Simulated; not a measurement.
## What other settings do to the phonons of SrBe2In2 (built on the sites of a database entry of SrMg2Bi2)

Wanted: the effect of changed and faulty phonon settings on SrBe2In2 (built on the sites of a database entry of SrMg2Bi2).

Calculated with an electronic-structure code; DFT r2SCAN, scalar-relativistic, plane waves, PAW.

The structure was built from a prototype and need not be the compound's stable phase.

### Step 1. Set-up

Symmetry: P-3m1, No. 164, trigonal system. Conventional cell: a = 4.350 Å, b = 4.350 Å, c = 7.261 Å, α = 90.00°, β = 90.00°, γ = 120.00°. Nearest to Sr lie 6 Be at 3.34 Å and 6 In at 3.56 Å. Nearest to Be lie 4 In at 2.53 Å and 3 Sr at 3.34 Å. In has 4 Be at 2.53 Å and 3 In at 3.34 Å and 3 Sr at 3.56 Å nearest. Farther neighbours are not listed.

Coordinates:

```cif
data_structure
_symmetry_space_group_name_H-M 'P 1'
_symmetry_Int_Tables_number 1
_cell_length_a 4.3498
_cell_length_b 4.3498
_cell_length_c 7.2612
_cell_angle_alpha 90.000
_cell_angle_beta 90.000
_cell_angle_gamma 120.000
_cell_volume 118.98
loop_
_atom_site_label
_atom_site_type_symbol
_atom_site_fract_x
_atom_site_fract_y
_atom_site_fract_z
_atom_site_occupancy
Sr1 Sr 0.00000 0.00000 0.00000 1
Be2 Be 0.66667 0.33333 0.30356 1
Be3 Be 0.33333 0.66667 0.69644 1
In4 In 0.66667 0.33333 0.65204 1
In5 In 0.33333 0.66667 0.34796 1
```

### Step 2. Modes at Γ

The cell comes from relaxations at this level that are not shown. The zone centre comes first: it holds the modes that light can see, as far as symmetry allows. No field response is asked, since the mesh shows no gap.

Contents of input.yaml:

```yaml
crystal:
  lattice:
    - [4.3497608864, -2.7929e-06, 0.0]
    - [-2.1748780245, 3.7670048245, 0.0]
    - [0.0, 0.0, 7.2611901552]
  atoms:
    - { symbol: Sr, position: [0.0, 0.0, 0.0] }
    - { symbol: Be, position: [0.6666666667, 0.3333333333, 0.3035612615] }
    - { symbol: Be, position: [0.3333333333, 0.6666666667, 0.6964387385] }
    - { symbol: In, position: [0.6666666667, 0.3333333333, 0.6520358918] }
    - { symbol: In, position: [0.3333333333, 0.6666666667, 0.3479641082] }
kpoints:
  mp_grid: { grid: [9, 9, 6] }
hamiltonian:
  xc: r2scan
scf:
  occupations: { method: methfessel_paxton, width: 0.2 }
output:
  eigenvalues: true
phonons:
  method: dfpt
```

Launch:

```sh
dft run input.yaml --threads 8 --pin off --max-ram 14336MiB --backend cpu --events-out ev --progress --plain --runs-dir out
```

Numbers of over 12 decimals in the logs are rounded to 6 here.

The program printed:

```text
Engine: dft, aarch64-unknown-linux-gnu
Pseudopotentials: kind: paw
Pseudopotential: Sr, paw, valence charge 10, recommended cutoff 500 eV (meta_gga), Sr.paw
Pseudopotential: Be, paw, valence charge 2, recommended cutoff 500 eV (meta_gga), Be.paw
Pseudopotential: In, paw, valence charge 13, recommended cutoff 500 eV (meta_gga), In.paw
Functional definition: r2SCAN
  parameter k0 = 0.174
  parameter k1 = 0.065
  parameter a1 = 4.9479
  exchange = r2scan_x(k0 = k0, k1 = k1, a1 = a1)
  correlation = r2scan_c
Crystal: 5 atoms, lattice volume = 118.979 Å³
Basis set: ecut = 500 eV, 2997 PW (Γ), exchange–correlation on 160×160×270 points (125 copies of the dense FFT grid, shifted against one another)
Bands: 25, of which v1, the nominal top of the filled ones, is band 20 counted from 1 (19 counted from 0)
Symmetry: 12 space group operations
k-points: 140 of 486 (irreducible under 2 space group operations, time reversal used)
Non-local potential: Sr, projectors of the file, l = 0: 3, l = 1: 2, l = 2: 2
Non-local potential: Be, projectors of the file, l = 0: 2, l = 1: 2, l = 2: 1
Non-local potential: In, projectors of the file, l = 0: 2, l = 1: 2, l = 2: 2, l = 3: 2
PAW form: soft (Blöchl's): semilocal exchange-correlation on the pseudo side does not see the compensation charge
PAW frozen core: Sr, regenerated for the run's functional (the file was generated under x = pbe(κ = 0.804, μ = 0.219515), c = pbe(β = 0.066725))
PAW frozen core: Be, regenerated for the run's functional (the file was generated under x = pbe(κ = 0.804, μ = 0.219515), c = pbe(β = 0.066725))
PAW frozen core: In, regenerated for the run's functional (the file was generated under x = pbe(κ = 0.804, μ = 0.219515), c = pbe(β = 0.066725))
PAW one-centre angular grid: Sr, 302 points (default); XC on 160 Gauss nodes
PAW one-centre angular grid: Be, 302 points (default); XC on 255 of its mesh's 2635 points in the sphere
PAW one-centre angular grid: In, 590 points (default); XC on 289 of its mesh's 2783 points in the sphere
Initial density: superposition of atomic densities (neutral atoms: chi_scale 0, normalization atom), corrected by the library's trained network
Initial wavefunctions: pseudopotential atomic-orbital guess
Functional: x = r2scan, c = r2scan; τ floored in thin density (d = 2e-4 eV/Å³)
SCF iter   1: F=—  HF=-14964.734113 eV  |F-HF|=—  |Δ(HF+E_count)|=         —  Δρ=6.14e-3  dr2=9.45e-2  dr2_τ=4.05e-2  ethr=1.77e-3  ⟨swp⟩=9.2  Hψ=21712  notcnv=0
preconditioner: auto → Kerker (q_TF=auto, 2.275 Å⁻¹)  [metal: Δε(μ)=0.041 eV  Ē_g=14.274 eV  σ=0.200 eV  W_gap=0.17  n_scr=22 (ndim 8)  ℏωp=21.0 eV  f_vac=0.002  D(μ)=1.64/eV (n_scr^D=2)]
SCF iter   2: F=—  HF=-14964.778626 eV  |F-HF|=—  |Δ(HF+E_count)|=   4.45e-2  S|Δr|=    0.00e0  Δρ=3.03e-3  dr2=4.00e-2  dr2_τ=2.69e-4  ethr=2.36e-4  ⟨swp⟩=2.2  Hψ=6341  notcnv=0  defer=31
SCF iter   3: F=—  HF=-14964.774400 eV  |F-HF|=—  |Δ(HF+E_count)|=   4.23e-3  S|Δr|=    0.00e0  Δρ=1.02e-3  dr2=8.42e-3  dr2_τ=7.64e-5  ethr=9.99e-5  ⟨swp⟩=2.0  Hψ=3852  notcnv=0  defer=31
SCF iter   4: F=—  HF=-14964.773341 eV  |F-HF|=—  |Δ(HF+E_count)|=   1.06e-3  S|Δr|=    0.00e0  Δρ=3.37e-4  dr2=3.50e-4  dr2_τ=9.36e-6  ethr=2.11e-5  ⟨swp⟩=2.0  Hψ=3947  notcnv=0  defer=31
SCF iter   5: F=—  HF=-14964.773366 eV  |F-HF|=—  |Δ(HF+E_count)|=   2.49e-5  S|Δr|=    0.00e0  Δρ=1.07e-4  dr2=2.92e-5  dr2_τ=7.96e-7  ethr=8.74e-7  ⟨swp⟩=2.5  Hψ=5240  notcnv=0  defer=31
SCF iter   6: F=—  HF=-14964.773369 eV  |F-HF|=—  |Δ(HF+E_count)|=   3.28e-6  S|Δr|=    0.00e0  Δρ=3.91e-5  dr2=3.32e-6  dr2_τ=3.22e-7  ethr=7.29e-8  ⟨swp⟩=3.0  Hψ=6082  notcnv=0  defer=31
SCF iter   7: F=—  HF=-14964.773370 eV  |F-HF|=—  |Δ(HF+E_count)|=   3.86e-7  S|Δr|=    0.00e0  Δρ=1.34e-5  dr2=4.01e-7  dr2_τ=2.15e-8  ethr=8.31e-9  ⟨swp⟩=2.0  Hψ=5459  notcnv=0  defer=42
SCF iter   8: F=—  HF=-14964.773370 eV  |F-HF|=—  |Δ(HF+E_count)|=   9.66e-9  S|Δr|=    0.00e0  Δρ=2.86e-6  dr2=1.45e-8  dr2_τ=1.34e-9  ethr=1.00e-9  ⟨swp⟩=3.0  Hψ=6701  notcnv=0  defer=42
SCF iter   9: F=—  HF=-14964.773370 eV  |F-HF|=—  |Δ(HF+E_count)|=   5.57e-9  S|Δr|=    0.00e0  Δρ=8.11e-7  dr2=9.79e-10  dr2_τ=1.77e-11  ethr=3.63e-11  ⟨swp⟩=2.0  Hψ=4296  notcnv=0  defer=42
SCF iter  10: F=—  HF=-14964.773370 eV  |F-HF|=—  |Δ(HF+E_count)|=  2.62e-10  S|Δr|=    0.00e0  Δρ=2.60e-7  dr2=6.06e-11  dr2_τ=2.02e-12  ethr=2.45e-12  ⟨swp⟩=2.0  Hψ=5701  notcnv=0  defer=42
SCF iter  11: F=-14964.773370 eV  HF=-14964.773370 eV  |F-HF|=7.28e-12  |Δ(HF+E_count)|=  1.64e-11  S|Δr|=    0.00e0  Δρ=5.47e-8  dr2=4.17e-12  dr2_τ=2.88e-13  ethr=1.00e-12  ⟨swp⟩=9.2  Hψ=19264  notcnv=0
SCF 1 converged in 11 iterations: F = -14964.773370 eV  dr2 = 4.17e-12
  greatest PAW one-centre occupation: 0.988 electrons in one spin orbital (limit 2), on the Sr atom at site 0 (counted from 0), in its partial waves of l = 0
DFPT response loops at Γ: preconditioner auto → Kerker (q_TF=auto, 2.275 Å⁻¹) (partly filled bands, converged f_vac=0.000); β = 1.00, the filter's whole step (`scf.mixing.beta` (0.50) is not read by the response loops under this deck's `scf.mixing.preconditioner`; to damp them name `kerker` or `kerker_dos`, under which they read `scf.mixing.beta`, and type it under 1.00, their step now; both keys bind the ground state too); Broyden in place of MSR1
SCF converged after 11 iterations
Stability not checked: this state was not tested for a lower state beside it, because cold or Methfessel-Paxton smearing, or corrected tetrahedra, fill the levels in a way that the test cannot read (fill_not_monotonic; see scf.lower_state_search)
Free energy (F): -14964.773370 eV
Harris-Foulkes:  -14964.773370 eV  (|F-HF|=7.28e-12)
Internal energy: -14964.778324 eV  (E = F + TS)
E sigma→0 (E₀):  -14964.774608 eV
Entropy (-TS):   0.004955 eV (0.991 meV/atom)
Fermi energy:    7.390671 eV
Step filling:    the computed levels leave a gap of 0.0032 eV = 0.0 smearing widths at the electron count; against every level under it full and every level over it empty, smearing changes F+E_penalty+E_count by +0.676 meV and its σ→0 estimate by -0.563 meV
--- Per-component energies (eV) ---
  E_band       = -222.635025
  E_kinetic    = 765.082211
  E_local      = -3367.292864  (includes V_loc(G=0)·N_el)
  E_nonlocal   = 942.978661
  E_hartree    = 1253.964816
  E_xc         = -600.756723
  E_vxc        = -432.519038  (∫ρ·V_xc dr)
  E_paw        = -11202.989565  (= ΣΔE_a)
  E_vpaw       = -665.075023  (= ΣTr[D̂ρ^β])
  E_aug_tail   = 0.000015  (compensation charges beyond the density's cutoff)
  E_vtau       = 26.261471  (kinetic-family band-sum trace: ∫τ·v_τ [+ j·A + Jᵃ·Aᵃ] dr)
  E_ewald      = -2757.525876
  E_core_change = 1.761001  (= ΣΔE_core)
  E_smearing   = 0.004955  (= −TS)
  E_closure    = 0.000000  (closes the sum)
  Σ components = -14964.773370   (vs F -14964.773370, Δ=0.00e0)
--- Band table (eV; the first three rows and the last of 140) ---
  k-point 0: bands = [... 16 lower, 3.9835, 7.7613, 7.7613, 9.7147, 10.0402, 10.1044, 10.1044, 10.9987, ... 1 higher]
  k-point 1: bands = [... 16 lower, 4.4124, 7.8269, 7.8269, 9.3833, 9.7238, 9.7796, 9.7796, 10.8593, ... 1 higher]
  k-point 2: bands = [... 16 lower, 5.2950, 7.9975, 7.9975, 8.2846, 9.2864, 9.2864, 9.7429, 10.6308, ... 1 higher]
  k-point 139: bands = [... 16 lower, 3.6598, 5.3364, 5.6030, 6.7439, 7.1982, 8.7886, 9.6559, 10.4829, ... 1 higher]
--- Phonons (Γ-DFPT): 6 representative perturbations + reference, on 140 of 486 k-points (Σ response iterations 50) ---
  k mesh reduced under 2 symmetry operations, with k and −k counted as one. Each operation leaves every solved perturbation unchanged. A smaller set is not considered because the functional reads the kinetic-energy density
  ASR residual: 2.364e-4 → 0.000e0 eV/Å²; symmetrization residual: 6.899e-5 eV/Å²
  ASR residual per site (eV/Å²): 1.65e-4 2.36e-4 2.36e-4 5.88e-5 5.88e-5
  Γ frequencies (cm⁻¹): 0.00 0.00 0.00 61.44 61.44 94.83 94.83 95.23 117.12 334.12 356.83 356.83 363.37 363.37 387.49
  non-analytic LO–TO correction: not included (Born effective charges unavailable; polar crystals: no LO–TO splitting at Γ)
```

Elapsed: 2.7 min, on 8 threads of Arm Neoverse V2, shared host; peak memory 3.4 GiB; 21 min of CPU time.

Numbers from this step:

```yaml
volume_per_atom: 23.80 Å³
gap_on_the_k_mesh: 0 eV
sum_rule_residual_before_enforcement: 2.36e-4 eV/Å²
point_group: -3m
highest_optical_mode_at_the_zone_centre_no_lo_to_term: 387.5 cm⁻¹
lowest_optical_zone_centre_mode: 61.44 cm⁻¹
```

Patterns of degenerate modes are one choice out of their space. Modes at Γ, with each element's share of the kinetic energy:

```csv
mode,frequency (cm⁻¹),symmetry,Sr %,Be %,In %
1,0.0,acoustic,26,5,68
2,0.0,acoustic,26,5,68
3,0.0,acoustic,26,5,68
4,61.4,Eg,0,6,94
5,61.4,Eg,0,6,94
6,94.8,Eu,73,0,26
7,94.8,Eu,73,0,26
8,95.2,A1g,0,4,96
9,117.1,A2u,73,0,27
10,334.1,A2u,1,95,4
11,356.8,Eu,0,94,5
12,356.8,Eu,0,94,5
13,363.4,Eg,0,94,6
14,363.4,Eg,0,94,6
15,387.5,A1g,0,96,4
```

Displacements in mode 4 (61.4 cm⁻¹), the largest set to 1:
```
Sr1  0.00  0.00  0.00
Be2  0.17 -0.92  0.00
Be3 -0.17  0.92  0.00
In4 -0.18  1.00  0.00
In5  0.18 -1.00  0.00
```

Displacements in mode 14 (363.4 cm⁻¹), the largest set to 1:
```
Sr1  0.00  0.00  0.00
Be2 -0.08 -1.00  0.00
Be3  0.08  1.00  0.00
In4 -0.01 -0.07  0.00
In5  0.01  0.07  0.00
```

Before it was imposed, the acoustic sum rule was missed by 2.4e-4 eV/Å². Small misses are needed for a sound result but don't prove that mesh and cutoff are converged. The lowest optical mode is real, 61.4 cm⁻¹.

### Step 3. The dispersion

The mesh has a single point along some directions, so zone-edge points there are not solved. Linear response on a 2×2×1 q mesh gives force constants as far as a supercell of that size would.

input.yaml, the sections that differ from step 2:

```yaml
kpoints:
  mp_grid: { grid: [10, 10, 6] }
phonons:
  method: dfpt
  qmesh: [2, 2, 1]
  temperatures: { t_max: 1000, t_step: 50 }
  qpath:
    path:
      - [[0.0, 0.0, 0.0], [0.5, 0.0, 0.0], [0.33333333, 0.33333333, 0.0], [0.0, 0.0, 0.0], [0.0, 0.0, 0.5], [0.5, 0.0, 0.5], [0.33333333, 0.33333333, 0.5], [0.0, 0.0, 0.5]]
      - [[0.5, 0.0, 0.5], [0.5, 0.0, 0.0]]
      - [[0.33333333, 0.33333333, 0.5], [0.33333333, 0.33333333, 0.0]]
    npoints: 10
# crystal, hamiltonian, scf, output: as in step 2
```

The program printed:

```text
[...]
Crystal: 5 atoms, lattice volume = 118.979 Å³
Basis set: ecut = 500 eV, 2997 PW (Γ), exchange–correlation on 160×160×270 points (125 copies of the dense FFT grid, shifted against one another)
Bands: 25, of which v1, the nominal top of the filled ones, is band 20 counted from 1 (19 counted from 0)
Symmetry: 12 space group operations
k-points: 172 of 600 (irreducible under 2 space group operations, time reversal used)
[...]
SCF iter   1: F=—  HF=-14964.735427 eV  |F-HF|=—  |Δ(HF+E_count)|=         —  Δρ=6.26e-3  dr2=1.17e-1  dr2_τ=4.07e-2  ethr=1.77e-3  ⟨swp⟩=9.3  Hψ=26778  notcnv=0
[...]
SCF iter  11: F=-14964.771441 eV  HF=-14964.771441 eV  |F-HF|=1.09e-11  |Δ(HF+E_count)|=  3.64e-12  S|Δr|=    0.00e0  Δρ=5.73e-8  dr2=4.06e-12  dr2_τ=3.59e-13  ethr=1.00e-12  ⟨swp⟩=9.5  Hψ=23909  notcnv=0
SCF 1 converged in 11 iterations: F = -14964.771441 eV  dr2 = 4.06e-12
[...]
phonons: the bands overlap, so this run is a metal and interpolates without the dipole-dipole term. If the crystal is really an insulator or semiconductor, its LO-TO splitting is missing
[...]
NSCF: frozen V_eff on 72 k-points
WARN: eigensolver did not converge in 3 slots of this pass, the one above among them; of largest residual over every band (k=13): 1 band(s) unlocked (lowest unlocked band 24, counted from 0; max residual 7.58e-5 eV among the unlocked bands, 7.58e-5 eV over every band); of lowest unlocked band (k=13): band 24
[...]
SCF converged after 11 iterations
[...]
Free energy (F): -14964.771441 eV
[...]
Internal energy: -14964.775018 eV  (E = F + TS)
E sigma→0 (E₀):  -14964.772335 eV
Entropy (-TS):   0.003578 eV (0.716 meV/atom)
Fermi energy:    7.312070 eV
[...]
--- Band table (eV; the first three rows and the last of 172) ---
  k-point 0: bands = [... 16 lower, 3.9796, 7.7681, 7.7681, 9.7286, 10.0336, 10.1139, 10.1139, 10.9923, ... 1 higher]
  k-point 1: bands = [... 16 lower, 4.4101, 7.8343, 7.8343, 9.3780, 9.7379, 9.7842, 9.7842, 10.8561, ... 1 higher]
  k-point 2: bands = [... 16 lower, 5.2948, 8.0069, 8.0069, 8.2792, 9.2862, 9.2862, 9.7572, 10.6294, ... 1 higher]
  k-point 171: bands = [... 16 lower, 3.7422, 4.9806, 5.3677, 6.2935, 7.2433, 7.8200, 10.6069, 11.3586, ... 1 higher]
[...]
ASR residual: 2.281e-4 → 0.000e0 eV/Å²; symmetrization residual: 6.912e-5 eV/Å²
  ASR residual per site (eV/Å²): 2.28e-4 1.73e-4 1.73e-4 4.46e-5 4.46e-5
[...]
--- Phonons (arbitrary-q DFPT): 2 irreducible q on the 2×2×1 mesh ---
  q = [0.0000, 0.0000, 0.0000] (star 1, of the zone-centre solve; hermiticity 1.72e-5, symmetrization 1.45e-5): -0.00 -0.00 0.00 61.10 61.10 93.91 93.91 95.35 115.83 335.62 347.92 347.92 359.92 359.92 373.99
  q = [0.0000, -0.5000, 0.0000] (star 3, 9 solved perturbations in 2340 linear systems a pass and spin channel, the states on 304 of 600 k-point pairs; hermiticity 5.60e-6, symmetrization 7.38e-10): 60.66 65.23 68.09 72.18 89.15 89.96 97.03 111.66 120.14 350.88 357.68 380.69 386.05 388.28 390.92
  sum rule: each row above includes the acoustic sum rule's correction from the zone centre's row sums; it moved no ω² by more than (2.28 cm⁻¹)²
  mesh force constants: q→R imaginary residual 1.56e-17; ASR residual 2.281e-4 → 0.000e0 eV/Å²; symmetrization residual 1.776e-15 eV/Å²
  interpolated dispersion: 93 rows × 15 modes
  density of states and harmonic sums: on the 16×16×9 q-mesh, interpolated from the force constants of a 2×2×1 supercell (no non-analytic term)
  largest difference from the sums on the solved wave vectors: F 1.98e-1 eV, S 2.61e-4 and C_V 6.34e-5 eV/K
  zero-point energy: 0.183166 eV/cell   skipped modes (ω ≤ 0): 7, of them read as no rigid motion or as one in doubt: 4 (1.302e-2 modes/cell left out, lowest -10.22 cm⁻¹)   left out of the sums: 9.55e-4 of the cell's modes: C_V's classical limit lies that fraction below 3 k_B per atom; for a crystal, a wire or a layer, F and S can be off by more, and a phonons.interpolated_qmesh denser along its periods is the remedy for the sampling
```

Run time: 11 min. Hardware: 8 threads; peak memory 4.4 GiB; 83 min of CPU time.

Numbers from this step:

| Quantity | Value |
| --- | --- |
| sum-rule residual before enforcement | 2.28e-4 eV/Å² |
| highest optical mode at the zone centre (no LO-TO term) | 374.0 cm⁻¹ |
| lowest optical zone-centre mode | 61.1 cm⁻¹ |
| lowest mode on the q mesh (acoustic modes at Γ apart) | 60.66 cm⁻¹ |
| highest frequency at a solved wavevector (no LO-TO term at Γ) | 390.9 cm⁻¹ |

Frequencies (cm⁻¹) solved at each irreducible wavevector; negative means imaginary. Frequencies by wavevector, by row:

```csv
q in reciprocal lattice units,star,mode 1,mode 2,mode 3,mode 4,mode 13,mode 14,mode 15
0 0 0,1,0,0,0,61.1,359.9,359.9,374
0 -0.5 0,3,60.7,65.2,68.1,72.2,386.1,388.3,390.9
```

Symmetry leaves 2 wavevectors to solve. The lowest mode among them, the acoustic zeros apart, lies at q = (0, -0.5, 0) and is real, 60.7 cm⁻¹.

(Continued in part 2 of 2.)

[Logs are printed without paths, hosts, clocks, repeated set-up lines and the standing remarks that a program may print on its own settings, such as how far it seeks lower states.]

[Hosts, paths, dates, database ids (printed as entryN), source tags and the programs' standing remarks are cut or masked in the printed files.]
